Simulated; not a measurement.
# A breaking trace: O, between Ni (111) faces with pyramids, part 7 of 7

Wanted: the geometry, energy and conductance at each step of a pull.

DFT PBE, plane waves, PAW; relaxation of a junction, electrodes held but for their tips (the session's first sound run).

So far, conductance of the junction (G₀): step 3 (transmission between the leads, displacement 0 Å) 0.894; step 5 (other starting moments, displacement 0.3 Å) 0.879; step 7 (other starting moments, displacement 0.6 Å) 0.914; step 9 (other starting moments, displacement 0.9 Å) 0.990; step 11 (other starting moments, displacement 1.3 Å) 1.02.

### 12. Relaxation of the scattering region, displacement 1.8 Å

This step: DFT PBE, plane waves, PAW; relaxation of a junction, electrodes held but for their tips.

The electrodes are moved to a displacement of 1.8 Å, starting from the last relaxed geometry, with the added length put in thirds behind each tip atom and into one gap between the tips; the free atoms then relax.

The cell differs from the one that the last finished run ended in (c 22.916 → 23.416 Å).

input.yaml reads:

```yaml
crystal:
  lattice:
    - [7.4670476093, 0.0, 0.0]
    - [3.7335238047, 6.4666529209, 0.0]
    - [0.0, 0.0, 23.4159383153]
  atoms:
    - { symbol: Ni, position: [0.722222222, 0.722222222, 0.0], spin: 0.66 }
    - { symbol: Ni, position: [0.722222222, 0.055555556, 0.0], spin: 0.66 }
    - { symbol: Ni, position: [0.722222222, 0.388888889, 0.0], spin: 0.65 }
    - { symbol: Ni, position: [0.055555556, 0.722222222, 0.0], spin: 0.66 }
    - { symbol: Ni, position: [0.055555556, 0.055555556, 0.0], spin: 0.63 }
    - { symbol: Ni, position: [0.055555556, 0.388888889, 0.0], spin: 0.63 }
    - { symbol: Ni, position: [0.388888889, 0.722222222, 0.0], spin: 0.65 }
    - { symbol: Ni, position: [0.388888889, 0.055555556, 0.0], spin: 0.63 }
    - { symbol: Ni, position: [0.388888889, 0.388888889, 0.0], spin: 0.65 }
    - { symbol: Ni, position: [0.833333333, 0.833333333, 0.086790157], spin: 0.68 }
    - { symbol: Ni, position: [0.833333333, 0.166666667, 0.086790157], spin: 0.67 }
    - { symbol: Ni, position: [0.833333333, 0.5, 0.086790157], spin: 0.67 }
    - { symbol: Ni, position: [0.166666667, 0.833333333, 0.086790157], spin: 0.67 }
    - { symbol: Ni, position: [0.166666667, 0.166666667, 0.086790157], spin: 0.66 }
    - { symbol: Ni, position: [0.166666667, 0.5, 0.086790157], spin: 0.67 }
    - { symbol: Ni, position: [0.5, 0.833333333, 0.086790157], spin: 0.67 }
    - { symbol: Ni, position: [0.5, 0.166666667, 0.086790157], spin: 0.67 }
    - { symbol: Ni, position: [0.5, 0.5, 0.086790157], spin: 0.68 }
    - { symbol: Ni, position: [0.944444444, 0.944444444, 0.173580313], spin: 0.73 }
    - { symbol: Ni, position: [0.944444444, 0.277777778, 0.173580313], spin: 0.68 }
    - { symbol: Ni, position: [0.944444444, 0.611111111, 0.173580313], spin: 0.73 }
    - { symbol: Ni, position: [0.277777778, 0.944444444, 0.173580313], spin: 0.68 }
    - { symbol: Ni, position: [0.277777778, 0.277777778, 0.173580313], spin: 0.68 }
    - { symbol: Ni, position: [0.277777778, 0.611111111, 0.173580313], spin: 0.68 }
    - { symbol: Ni, position: [0.611111111, 0.944444444, 0.173580313], spin: 0.73 }
    - { symbol: Ni, position: [0.611111111, 0.277777778, 0.173580313], spin: 0.68 }
    - { symbol: Ni, position: [0.611111111, 0.611111111, 0.173580313], spin: 0.68 }
    - { symbol: Ni, position: [0.394276686, 0.394276686, 0.256511048], spin: 0.89 }
    - { symbol: Ni, position: [0.711446628, 0.394276686, 0.256511048], spin: 0.89 }
    - { symbol: Ni, position: [0.394276686, 0.711446628, 0.256511048], spin: 0.89 }
    - { symbol: Ni, position: [0.5, 0.5, 0.406935619], spin: 0.95 }
    - { symbol: O, position: [0.5, 0.5, 0.48075533], spin: 0.33 }
    - { symbol: Ni, position: [0.5, 0.5, 0.562739783], spin: 0.81 }
    - { symbol: Ni, position: [0.60569415, 0.60569415, 0.655659152], spin: 0.9 }
    - { symbol: Ni, position: [0.2886117, 0.60569415, 0.655659152], spin: 0.9 }
    - { symbol: Ni, position: [0.60569415, 0.2886117, 0.655659152], spin: 0.9 }
    - { symbol: Ni, position: [0.388888889, 0.388888889, 0.739629531], spin: 0.67 }
    - { symbol: Ni, position: [0.388888889, 0.722222222, 0.739629531], spin: 0.67 }
    - { symbol: Ni, position: [0.388888889, 0.055555556, 0.739629531], spin: 0.74 }
    - { symbol: Ni, position: [0.722222222, 0.388888889, 0.739629531], spin: 0.67 }
    - { symbol: Ni, position: [0.722222222, 0.722222222, 0.739629531], spin: 0.68 }
    - { symbol: Ni, position: [0.722222222, 0.055555556, 0.739629531], spin: 0.68 }
    - { symbol: Ni, position: [0.055555556, 0.388888889, 0.739629531], spin: 0.74 }
    - { symbol: Ni, position: [0.055555556, 0.722222222, 0.739629531], spin: 0.68 }
    - { symbol: Ni, position: [0.055555556, 0.055555556, 0.739629531], spin: 0.74 }
    - { symbol: Ni, position: [0.5, 0.5, 0.826419687], spin: 0.69 }
    - { symbol: Ni, position: [0.5, 0.833333333, 0.826419687], spin: 0.66 }
    - { symbol: Ni, position: [0.5, 0.166666667, 0.826419687], spin: 0.66 }
    - { symbol: Ni, position: [0.833333333, 0.5, 0.826419687], spin: 0.66 }
    - { symbol: Ni, position: [0.833333333, 0.833333333, 0.826419687], spin: 0.67 }
    - { symbol: Ni, position: [0.833333333, 0.166666667, 0.826419687], spin: 0.66 }
    - { symbol: Ni, position: [0.166666667, 0.5, 0.826419687], spin: 0.66 }
    - { symbol: Ni, position: [0.166666667, 0.833333333, 0.826419687], spin: 0.66 }
    - { symbol: Ni, position: [0.166666667, 0.166666667, 0.826419687], spin: 0.68 }
    - { symbol: Ni, position: [0.611111111, 0.611111111, 0.913209843], spin: 0.66 }
    - { symbol: Ni, position: [0.611111111, 0.944444444, 0.913209843], spin: 0.63 }
    - { symbol: Ni, position: [0.611111111, 0.277777778, 0.913209843], spin: 0.66 }
    - { symbol: Ni, position: [0.944444444, 0.611111111, 0.913209843], spin: 0.63 }
    - { symbol: Ni, position: [0.944444444, 0.944444444, 0.913209843], spin: 0.63 }
    - { symbol: Ni, position: [0.944444444, 0.277777778, 0.913209843], spin: 0.66 }
    - { symbol: Ni, position: [0.277777778, 0.611111111, 0.913209843], spin: 0.66 }
    - { symbol: Ni, position: [0.277777778, 0.944444444, 0.913209843], spin: 0.66 }
    - { symbol: Ni, position: [0.277777778, 0.277777778, 0.913209843], spin: 0.66 }
magnetization:
  spin_polarized: true
kpoints:
  mp_grid: { grid: [2, 2, 1] }
scf:
  occupations: { method: fermi_dirac, width: 0.1 }
hamiltonian:
  xc: pbe
relax:
  constraints:
    - { sites: [0, 1, 2, 3, 4, 5, 6, 7, 8, 9, 10, 11, 12, 13, 14, 15, 16, 17, 18, 19, 20, 21, 22, 23, 24, 25, 26, 36, 37, 38, 39, 40, 41, 42, 43, 44, 45, 46, 47, 48, 49, 50, 51, 52, 53, 54, 55, 56, 57, 58, 59, 60, 61, 62] }
  f_tol: 0.05
  max_steps: 45
```

Launch:

```
> dft run input.yaml --threads 16 --pin off --max-ram 61440MiB --backend cuda --events-out ev --progress --plain --runs-dir out
```

Numbers of over 12 decimals in the logs are rounded to 6 here.

The log of the run:

```text
[...]
Crystal: 63 atoms, lattice volume = 1130.681 Å³
Basis set: ecut = 420 eV, 22111 PW (Γ), exchange–correlation on 100×100×320 points (8 copies of the dense FFT grid, shifted against one another)
Bands: 700, of which v1, the nominal top of the filled ones, is band 561 counted from 1 (560 counted from 0)
Symmetry: 6 space group operations
[...]
k-points: 2 of 4
[...]
Starting moments: Σ|m| = 43.71 μB on 63 of 63 sites
[...]
- { symbol: Ni, position: [0.055556, 0.388889, 0.0] }
    - { symbol: Ni, position: [0.388889, 0.722222222, 0.0] }
    - { symbol: Ni, position: [0.388889, 0.055556, 0.0] }
    - { symbol: Ni, position: [0.388889, 0.388889, 0.0] }
[...]
- { symbol: O, position: [0.500000, 0.500000, 0.501891] }
[...]
- { symbol: Ni, position: [0.944444, 0.277778, 0.913210] }
    - { symbol: Ni, position: [0.277777778, 0.611111111, 0.913210] }
    - { symbol: Ni, position: [0.277778, 0.944444, 0.913210] }
    - { symbol: Ni, position: [0.277777778, 0.277778, 0.913210] }
[key lines of the parts left out:]
SCF converged after 28 iterations
```

Run time: 47 s. Hardware: 1 × NVIDIA GB200 with 16 threads of Arm Neoverse V2, shared host; peak memory 2.2 GiB.

The largest force component on a free atom ends at 0.003 eV/Å, under the limit of 0.05. The apex atoms end 3.41 Å apart, and their nearest bridge atoms lie at 1.69 Å (Ni–O) and 1.72 Å (Ni–O).

### 13. The series together

Times are for 1 × NVIDIA GB200 with 16 threads of Arm Neoverse V2, shared host. The series side by side:

```
no.  displacement (Å)  energy at zero smearing less the lowest (eV)  time  memory (GiB)
  1                 0                                             0  23 s           2.0
  2               0.3                                        0.4236  26 s           2.0
  3               0.6                                        0.9726  31 s           2.0
  4               0.9                                         1.600  33 s           2.0
  5               1.3                                         2.284  74 s           2.1
  6               1.8                                         2.614  47 s           2.2
```

### 14. The open system, displacement 1.8 Å

This step: DFT PBE, plane waves, PAW; transmission of a junction between electrodes.

The transmission is computed for this geometry in the same way.

input.yaml reads:

```yaml
crystal:
  lattice:
    - [7.4670476093, 0.0, 0.0]
    - [3.7335238047, 6.4666529209, 0.0]
    - [0.0, 0.0, 23.4159383153]
  atoms:
    - { symbol: Ni, position: [0.722222222, 0.722222222, 0.0], spin: 0.67 }
    - { symbol: Ni, position: [0.722222222, 0.055555556, 0.0], spin: 0.67 }
    - { symbol: Ni, position: [0.722222222, 0.388888889, 0.0], spin: 0.67 }
    - { symbol: Ni, position: [0.055555556, 0.722222222, 0.0], spin: 0.67 }
    - { symbol: Ni, position: [0.0555555557, 0.0555555557, 0.0], spin: 0.67 }
    - { symbol: Ni, position: [0.0555555557, 0.3888888887, 0.0], spin: 0.67 }
    - { symbol: Ni, position: [0.388888889, 0.722222222, 0.0], spin: 0.67 }
    - { symbol: Ni, position: [0.3888888887, 0.0555555557, 0.0], spin: 0.67 }
    - { symbol: Ni, position: [0.388888889, 0.388888889, 0.0], spin: 0.67 }
    - { symbol: Ni, position: [0.8333333333, 0.8333333333, 0.086790157], spin: 0.67 }
    - { symbol: Ni, position: [0.833333333, 0.166666667, 0.086790157], spin: 0.67 }
    - { symbol: Ni, position: [0.833333333, 0.5, 0.086790157], spin: 0.67 }
    - { symbol: Ni, position: [0.166666667, 0.833333333, 0.086790157], spin: 0.67 }
    - { symbol: Ni, position: [0.1666666667, 0.1666666667, 0.086790157], spin: 0.67 }
    - { symbol: Ni, position: [0.166666667, 0.5, 0.086790157], spin: 0.67 }
    - { symbol: Ni, position: [0.5, 0.833333333, 0.086790157], spin: 0.67 }
    - { symbol: Ni, position: [0.5, 0.166666667, 0.086790157], spin: 0.67 }
    - { symbol: Ni, position: [0.5, 0.5, 0.086790157], spin: 0.67 }
    - { symbol: Ni, position: [0.9444444443, 0.9444444443, 0.173580313], spin: 0.67 }
    - { symbol: Ni, position: [0.944444444, 0.277777778, 0.173580313], spin: 0.67 }
    - { symbol: Ni, position: [0.9444444443, 0.6111111113, 0.173580313], spin: 0.67 }
    - { symbol: Ni, position: [0.277777778, 0.944444444, 0.173580313], spin: 0.67 }
    - { symbol: Ni, position: [0.277777778, 0.277777778, 0.173580313], spin: 0.67 }
    - { symbol: Ni, position: [0.277777778, 0.611111111, 0.173580313], spin: 0.67 }
    - { symbol: Ni, position: [0.6111111113, 0.9444444443, 0.173580313], spin: 0.67 }
    - { symbol: Ni, position: [0.611111111, 0.277777778, 0.173580313], spin: 0.67 }
    - { symbol: Ni, position: [0.611111111, 0.611111111, 0.173580313], spin: 0.67 }
    - { symbol: Ni, position: [0.393595919, 0.393595919, 0.2547959756], spin: 0.88 }
    - { symbol: Ni, position: [0.7128081621, 0.393595919, 0.2547959756], spin: 0.88 }
    - { symbol: Ni, position: [0.393595919, 0.7128081621, 0.2547959756], spin: 0.88 }
    - { symbol: Ni, position: [0.5, 0.5, 0.4296175166], spin: 0.84 }
    - { symbol: O, position: [0.5, 0.5, 0.5018913309], spin: 0.3 }
    - { symbol: Ni, position: [0.5, 0.5, 0.575255225], spin: 0.74 }
    - { symbol: Ni, position: [0.6067078416, 0.6067078416, 0.6572128127], spin: 0.89 }
    - { symbol: Ni, position: [0.2865843168, 0.6067078416, 0.6572128127], spin: 0.89 }
    - { symbol: Ni, position: [0.6067078416, 0.2865843168, 0.6572128127], spin: 0.89 }
    - { symbol: Ni, position: [0.388888889, 0.388888889, 0.739629531], spin: 0.67 }
    - { symbol: Ni, position: [0.388888889, 0.722222222, 0.739629531], spin: 0.67 }
    - { symbol: Ni, position: [0.3888888887, 0.0555555557, 0.739629531], spin: 0.67 }
    - { symbol: Ni, position: [0.722222222, 0.388888889, 0.739629531], spin: 0.67 }
    - { symbol: Ni, position: [0.722222222, 0.722222222, 0.739629531], spin: 0.67 }
    - { symbol: Ni, position: [0.722222222, 0.055555556, 0.739629531], spin: 0.67 }
    - { symbol: Ni, position: [0.0555555557, 0.3888888887, 0.739629531], spin: 0.67 }
    - { symbol: Ni, position: [0.055555556, 0.722222222, 0.739629531], spin: 0.67 }
    - { symbol: Ni, position: [0.0555555557, 0.0555555557, 0.739629531], spin: 0.67 }
    - { symbol: Ni, position: [0.5, 0.5, 0.826419687], spin: 0.67 }
    - { symbol: Ni, position: [0.5, 0.833333333, 0.826419687], spin: 0.67 }
    - { symbol: Ni, position: [0.5, 0.166666667, 0.826419687], spin: 0.67 }
    - { symbol: Ni, position: [0.833333333, 0.5, 0.826419687], spin: 0.67 }
    - { symbol: Ni, position: [0.8333333333, 0.8333333333, 0.826419687], spin: 0.67 }
    - { symbol: Ni, position: [0.833333333, 0.166666667, 0.826419687], spin: 0.67 }
    - { symbol: Ni, position: [0.166666667, 0.5, 0.826419687], spin: 0.67 }
    - { symbol: Ni, position: [0.166666667, 0.833333333, 0.826419687], spin: 0.67 }
    - { symbol: Ni, position: [0.1666666667, 0.1666666667, 0.826419687], spin: 0.67 }
    - { symbol: Ni, position: [0.611111111, 0.611111111, 0.913209843], spin: 0.67 }
    - { symbol: Ni, position: [0.6111111113, 0.9444444443, 0.913209843], spin: 0.67 }
    - { symbol: Ni, position: [0.611111111, 0.277777778, 0.913209843], spin: 0.67 }
    - { symbol: Ni, position: [0.9444444443, 0.6111111113, 0.913209843], spin: 0.67 }
    - { symbol: Ni, position: [0.9444444443, 0.9444444443, 0.913209843], spin: 0.67 }
    - { symbol: Ni, position: [0.944444444, 0.277777778, 0.913209843], spin: 0.67 }
    - { symbol: Ni, position: [0.277777778, 0.611111111, 0.913209843], spin: 0.67 }
    - { symbol: Ni, position: [0.277777778, 0.944444444, 0.913209843], spin: 0.67 }
    - { symbol: Ni, position: [0.277777778, 0.277777778, 0.913209843], spin: 0.67 }
magnetization:
  spin_polarized: true
kpoints:
  mp_grid: { grid: [4, 4, 1] }
scf:
  occupations: { method: fermi_dirac, width: 0.1 }
hamiltonian:
  xc: pbe
output:
  transmission:
    leads: [[54, 0]]
    e_range: [-0.42, 0.42]
    de: 0.035
    kmesh: [4, 4]
  write_potential: true
  write_density: true
  volumetric_format: npy
```

The log of the run:

```text
[...]
Crystal: 63 atoms, lattice volume = 1130.681 Å³
Basis set: ecut = 420 eV, 22111 PW (Γ)
Bands: 700, of which v1, the nominal top of the filled ones, is band 561 counted from 1 (560 counted from 0)
Symmetry: 6 space group operations
[...]
k-points: 4 of 16 (time reversal used)
[...]
Starting moments: Σ|m| = 43.37 μB on 63 of 63 sites
[...]
SCF converged after 56 iterations
[...]
--- Transmission ---
  basis      : 421 plane waves across, 34 finite elements along
  points     : 4, standing for a mesh of 4 x 4
  on the GPU : 4 up, 4 down of these points
[...]
filled         : 5.9 meV under the level at which it is neutral
    channels       : 5.812500e0 up, 1.400000e1 down
[...]
junction   : crystal 0 to crystal 0, -0.33 to 21.06 Å
    transmission   : 2.241332e-1 up, 6.916463e-1 down
[...]
resistance     : 1.2934e-2 Ω µm² beyond half of each lead's own
```

The job ended after 2.1 min (1 × NVIDIA GB200 with 16 threads; peak memory 7.5 GiB; 19 min of CPU time).

The conductance is 0.460 G₀. The conductance is 0.45 times that of the last run that gave one. The lead's Hamiltonian steps by 15.3 meV, which the program lets pass, though it counts in the error estimate. The largest term of the program's error estimate is 180 %, from band edges of the leads and from resonances.

### 15. Comparing the runs

Times are for 1 × NVIDIA GB200 with 16 threads of Arm Neoverse V2, shared host. The series side by side:

```
no.  displacement (Å)  conductance at 300 K (G₀)     time  memory (GiB)
  1                 0                     0.8941  1.9 min           7.3
  2               0.3                     0.8786  1.9 min           7.6
  3               0.6                     0.9144  1.9 min           7.2
  4               0.9                     0.9899  1.9 min           7.0
  5               1.3                      1.021  2.2 min           7.2
  6               1.8                     0.4598  2.1 min           7.5
```

The runs together, line spin up. Table of transmission, spin up by energy, zero at the Fermi level:

```
energy (eV)      0    0.3    0.6    0.9    1.3    1.8
     -0.420   2.07   1.22  0.859  0.638  0.573  0.380
     -0.350   1.23  0.885  0.650  0.472  0.481  0.333
     -0.315   1.05  0.780  0.569  0.411  0.441  0.314
     -0.245  0.829  0.609  0.438  0.319  0.367  0.272
     -0.175  0.649  0.472  0.344  0.259  0.304  0.229
     -0.105  0.542  0.404  0.309  0.252  0.279  0.213
     -0.070  0.503  0.388  0.316  0.277  0.276  0.211
      0.000  0.482  0.396  0.328  0.271  0.297  0.224
      0.070  0.463  0.375  0.304  0.257  0.318  0.236
      0.105  0.448  0.361  0.296  0.254  0.314  0.245
      0.175  0.415  0.337  0.282  0.245  0.305  0.270
      0.245  0.386  0.317  0.265  0.226  0.304  0.292
      0.315  0.361  0.298  0.245  0.205  0.303  0.317
      0.350  0.348  0.286  0.234  0.196  0.300  0.329
      0.420  0.329  0.268  0.219  0.187  0.296  0.360
```

### 16. What came out

| Property | Result |
| --- | --- |
| conductance at 0 Å | 0.894 G₀ |
| conductance at 0.3 Å | 0.879 G₀ |
| conductance at 0.6 Å | 0.914 G₀ |
| conductance at 0.9 Å | 0.990 G₀ |
| conductance at 1.3 Å | 1.02 G₀ |
| conductance at 1.8 Å | 0.460 G₀ |
| largest mean force between two steps, from the relaxed energies | 3.35 nN |

In words: Along the trace the conductance goes from 0.894 G₀ to 0.460 G₀, with a maximum of 1.02 G₀ on the way. The mean force, from the relaxations' energies at zero smearing, peaks at 3.35 nN between 0.6 and 0.9 Å and falls to 1.06 nN by the last step, so the contact gives way after its peak, while a good part of the conductance remains. From the first step to the last, the distance that grows most is that between a tip atom and the electrode behind it, from 2.43 to 4.32 Å. Only 9 atoms are free, and every relaxation keeps 6 symmetry operations or more, which bars some slips and sideways moves. On the relaxations' thin mesh such forces are good to some tenths of a nN. Each step is relaxed from the one before without thermal motion; a real trace also samples thermal rearrangements. Transport is coherent and elastic here: the atoms are frozen, so scattering by vibrations plays no part. The free region is short: held atoms still bear up to 0.4 eV/Å after a relaxation. No search over magnetic orders was made; another may lie lower. One term of the program's error estimate for a conductance, of a junction or of the perfect wire, reaches 180 % in this session.

[Logs are printed without paths, hosts, clocks, repeated set-up lines and the standing remarks that a program may print on its own settings, such as how far it seeks lower states.]

[Hosts, paths, dates, database ids (printed as entryN), source tags and the programs' standing remarks are cut or masked in the printed files.]
